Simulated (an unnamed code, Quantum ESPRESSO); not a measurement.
# Complex bands of KTaO3, cubic perovskite type, lattice constant set to 3.969 Å, part 3 of 4

Wanted: the complex band structure of KTaO3, cubic perovskite type, lattice constant set to 3.969 Å, as for a tunnel barrier.

Quantum ESPRESSO 7.5; plane-wave DFT, LDA, JTH PAW pseudopotentials; cross-check by the unnamed code with PAW datasets.

So far. Step 2 (SCF with pw.x): The run needed 12 iterations to bring the estimated error under 1e-09 Ry.

### 4. Complex bands with pwcond.x, with epsproj = 0.001

Level of this step: complex band structure by pwcond; plane-wave DFT, LDA, JTH PAW pseudopotentials (Quantum ESPRESSO).

A sensitivity test on the input.

The input, cbs.w.in:

```
&inputcond
  outdir = './out'
  prefixl = 'scf'
  band_file = 'cbs.w'
  ikind = 0
  ewind = 4.0
  epsproj = 0.001
  nz1 = 7
  energy0 = 4.93
  denergy = -0.17
/
4
  0.00000000 0.00000000 1.00000000
  0.50000000 0.00000000 1.00000000
  0.50000000 0.50000000 1.00000000
  0.25000000 0.00000000 1.00000000
42
```

Launch:

```console
OMP_NUM_THREADS=1 mpirun -n 2 pwcond.x -in cbs.w.in > cbs.w.out
```

The program printed:

```text
[banner, memory and clock lines left out]
Program PWCOND v.7.5 starts
[citation notice left out]

[...]
./out/scf.save/
     file K.LDA_PW-JTH.UPF: wavefunction(s)  3S 4S 3P 4P 0D renormalized
     file O.LDA_PW-JTH.UPF: wavefunction(s)  0S 2P 0P renormalized
     file Ta.LDA_PW-JTH.UPF: wavefunction(s)  5S 6S 5P 6P 5D 0D renormalized

     IMPORTANT: XC functional enforced from input :
     Exchange-correlation= PW
                           (   1   4   0   0   0   0   0)
     Any further DFT definition will be discarded
     Please, verify this is what you really want

     Check: negative core charge=   -0.000004
     Reading collected, re-writing distributed wavefunctions

===== INPUT FILE containing the left lead =====

     GEOMETRY:

     lattice parameter (alat)  =       7.5003  a.u.
     the volume                =     421.9295 (a.u.)^3
     the cross section         =      56.2548 (a.u.)^2
     l of the unit cell        =       1.0000 (alat)
     number of atoms/cell      =            5
     number of atomic types    =            3

     crystal axes: (cart. coord. in units of alat)
               a(1) = (  1.0000  0.0000  0.0000 )
               a(2) = (  0.0000  1.0000  0.0000 )
               a(3) = (  0.0000  0.0000  1.0000 )

   Cartesian axes

     site n.     atom                  positions (alat units)
          1        K      tau(  1)=(  0.0000  0.0000  1.0000  )
          2        O      tau(  2)=(  0.5000  0.5000  1.0000  )
          3        Ta     tau(  3)=(  0.5000  0.5000  0.5000  )
          4        O      tau(  4)=(  0.5000  0.0000  0.5000  )
          5        O      tau(  5)=(  0.0000  0.5000  0.5000  )

     nr1s                      =           36
     nr2s                      =           36
     nr3s                      =           36
     nr1sx                     =           36
     nr2sx                     =           36
     nr3sx                     =           36
     nr1                       =           45
     nr2                       =           45
     nr3                       =           45
     nr1x                      =           45
     nr2x                      =           45
     nr3x                      =           45

 _______________________________
  Radii of nonlocal spheres:

     type       ibeta     ang. mom.          radius (alat units)
       K          1         0                    0.2838
       K          2         0                    0.2838
       K          3         1                    0.2838
       K          4         1                    0.2838
       K          5         2                    0.2838
       O          1         0                    0.1884
       O          2         0                    0.1884
       O          3         1                    0.1884
       O          4         1                    0.1884
       Ta         1         0                    0.3189
       Ta         2         0                    0.3189
       Ta         3         1                    0.3189
       Ta         4         1                    0.3189
       Ta         5         2                    0.3189
       Ta         6         2                    0.3189
----- General information -----

----- Complex band structure calculation -----

     nrx                       =           36
     nry                       =           36
     nz1                       =            7

     energy0               =         4.9E+00
     denergy               =        -1.7E-01
     nenergy               =         42
     ecut2d                =         4.5E+01
     ewind                 =         4.0E+00
     epsproj               =         1.0E-03

     number of k_|| points=    4
                       cryst. coord.
        k(    1) = (   0.0000000   0.0000000), wk =   0.2500000
        k(    2) = (   0.5000000   0.0000000), wk =   0.2500000
        k(    3) = (   0.5000000   0.5000000), wk =   0.2500000
        k(    4) = (   0.2500000   0.0000000), wk =   0.2500000
----- Information about left lead -----

     nocros                   =           21
     noins                    =           34
     norb                     =           76
     norbf                    =           76
     nrz                      =           36

      iorb      type   ibeta   ang. mom.   m       position (alat)
        1        1       1        0        1   taunew(   1)=(  0.0000  0.0000  0.0000)
        2        1       2        0        1   taunew(   2)=(  0.0000  0.0000  0.0000)
[...]
76        2       4        1        3   taunew(  76)=(  0.5000  0.5000  1.0000)
    k slab    z(k)  z(k+1)     crossing(iorb=1,norb)
    1   0.0000 0.0278 0.0278   1111111111111111111110000000000000000000000000000000000000000000000000000000
    2   0.0278 0.0556 0.0278   1111111111111111111110000000000000000000000000000000000000000000000000000000
[...]
36   0.9722 1.0000 0.0278   0000000000000000000000000000000000000000000000000000000111111111111111111111
 ngper, shell number =          197          30
 ngper, n2d =          197          72
---  E-Ef =    4.9300000  k =    0.0000000   0.0000000
---  ie =          1  ik =          1
 Nchannels of the left tip =            2
 Right moving states:
   k1(2pi/a)   k2(2pi/a)   E-Ef (eV)
   0.4331291  -0.0000000   4.9300000
   0.4334763  -0.0000000   4.9300000
 Left moving states:
   k1(2pi/a)   k2(2pi/a)   E-Ef (eV)
  -0.4331291  -0.0000000   4.9300000
  -0.4334763  -0.0000000   4.9300000

---  E-Ef =    4.7600000  k =    0.0000000   0.0000000
---  ie =          2  ik =          1
 Nchannels of the left tip =            2
 Right moving states:
   k1(2pi/a)   k2(2pi/a)   E-Ef (eV)
   0.3960538  -0.0000000   4.7600000
   0.3962869  -0.0000000   4.7600000
 Left moving states:
   k1(2pi/a)   k2(2pi/a)   E-Ef (eV)
  -0.3960538  -0.0000000   4.7600000
  -0.3962869  -0.0000000   4.7600000
[... further energies and points left out ...]
---  E-Ef =   -1.8700000  k =    0.2500000   0.0000000
---  ie =         41  ik =          4
 Nchannels of the left tip =            2
 Right moving states:
   k1(2pi/a)   k2(2pi/a)   E-Ef (eV)
  -0.0126158   0.0000000  -1.8700000
  -0.0991016   0.0000000  -1.8700000
 Left moving states:
   k1(2pi/a)   k2(2pi/a)   E-Ef (eV)
   0.0126158   0.0000000  -1.8700000
   0.0991016   0.0000000  -1.8700000

---  E-Ef =   -2.0400000  k =    0.2500000   0.0000000
---  ie =         42  ik =          4
 Nchannels of the left tip =            2
 Right moving states:
   k1(2pi/a)   k2(2pi/a)   E-Ef (eV)
  -0.0581398   0.0000000  -2.0400000
  -0.1853783   0.0000000  -2.0400000
 Left moving states:
   k1(2pi/a)   k2(2pi/a)   E-Ef (eV)
   0.0581397   0.0000000  -2.0400000
   0.1853783   0.0000000  -2.0400000

[...]
```

The changed values were drawn from a wide range, not chosen for quality; the comparison shows what they did here together.

Beside the run it was changed from:

```tsv
quantity	this run	unchanged run	difference
peak of the smallest κ at the zone centre (Å⁻¹)	0.234	0.236	-0.0020
peak of the smallest κ at (1/2, 0) (Å⁻¹)	0.254	0.256	-0.0020
```

The physical values in this table move by up to 0.85 %.

### 5. Complex bands with pwcond.x, with kind = 1

Another try, with an input changed as a hurried user might.

The input, cbs.bad.in:

```
&inputcond
  outdir = './out'
  prefixl = 'scf'
  band_file = 'cbs.bad'
  ikind = 0
  ewind = 4.0
  epsproj = 1e-05
  nz1 = 7
  kind = 1
  energy0 = 4.93
  denergy = -0.17
/
4
  0.00000000 0.00000000 1.00000000
  0.50000000 0.00000000 1.00000000
  0.50000000 0.50000000 1.00000000
  0.25000000 0.00000000 1.00000000
42
```

Launch:

```console
OMP_NUM_THREADS=1 mpirun -n 2 pwcond.x -in cbs.bad.in > cbs.bad.out
```

The program printed:

```text
[banner, memory and clock lines left out]
Program PWCOND v.7.5 starts

          URL

 %%%%%%%%%%%%%%%%%%%%%%%%%%%%%%%%%%%%%%%%%%%%%%%%%%%%%%%%%%%%%%%%%%%%%%%%%%%%%%
     Error in routine do_cond (5010):
     reading inputcond namelist
 %%%%%%%%%%%%%%%%%%%%%%%%%%%%%%%%%%%%%%%%%%%%%%%%%%%%%%%%%%%%%%%%%%%%%%%%%%%%%%

     stopping ...
[the rest left out]
```

The input was rejected at the start.

A key was misspelt on purpose.

The message: “do_cond (5010): reading inputcond namelist”. The namelist reader stops at a key that the namelist doesn't hold; the line has to be put right or, where the proper key already stands in the input, deleted.

(Continued in part 4 of 4.)

[Logs are printed without paths, hosts, clocks, repeated set-up lines and the standing remarks that a program may print on its own settings, such as how far it seeks lower states.]

[Hosts, paths, dates, database ids (printed as entryN), source tags and the programs' standing remarks are cut or masked in the printed files.]

[Maps of the electrostatic potential energy from the unnamed code leave out the sawtooth potential of an applied field or a dipole correction, so their vacuum need not be flat; planar profiles and work functions include it.]
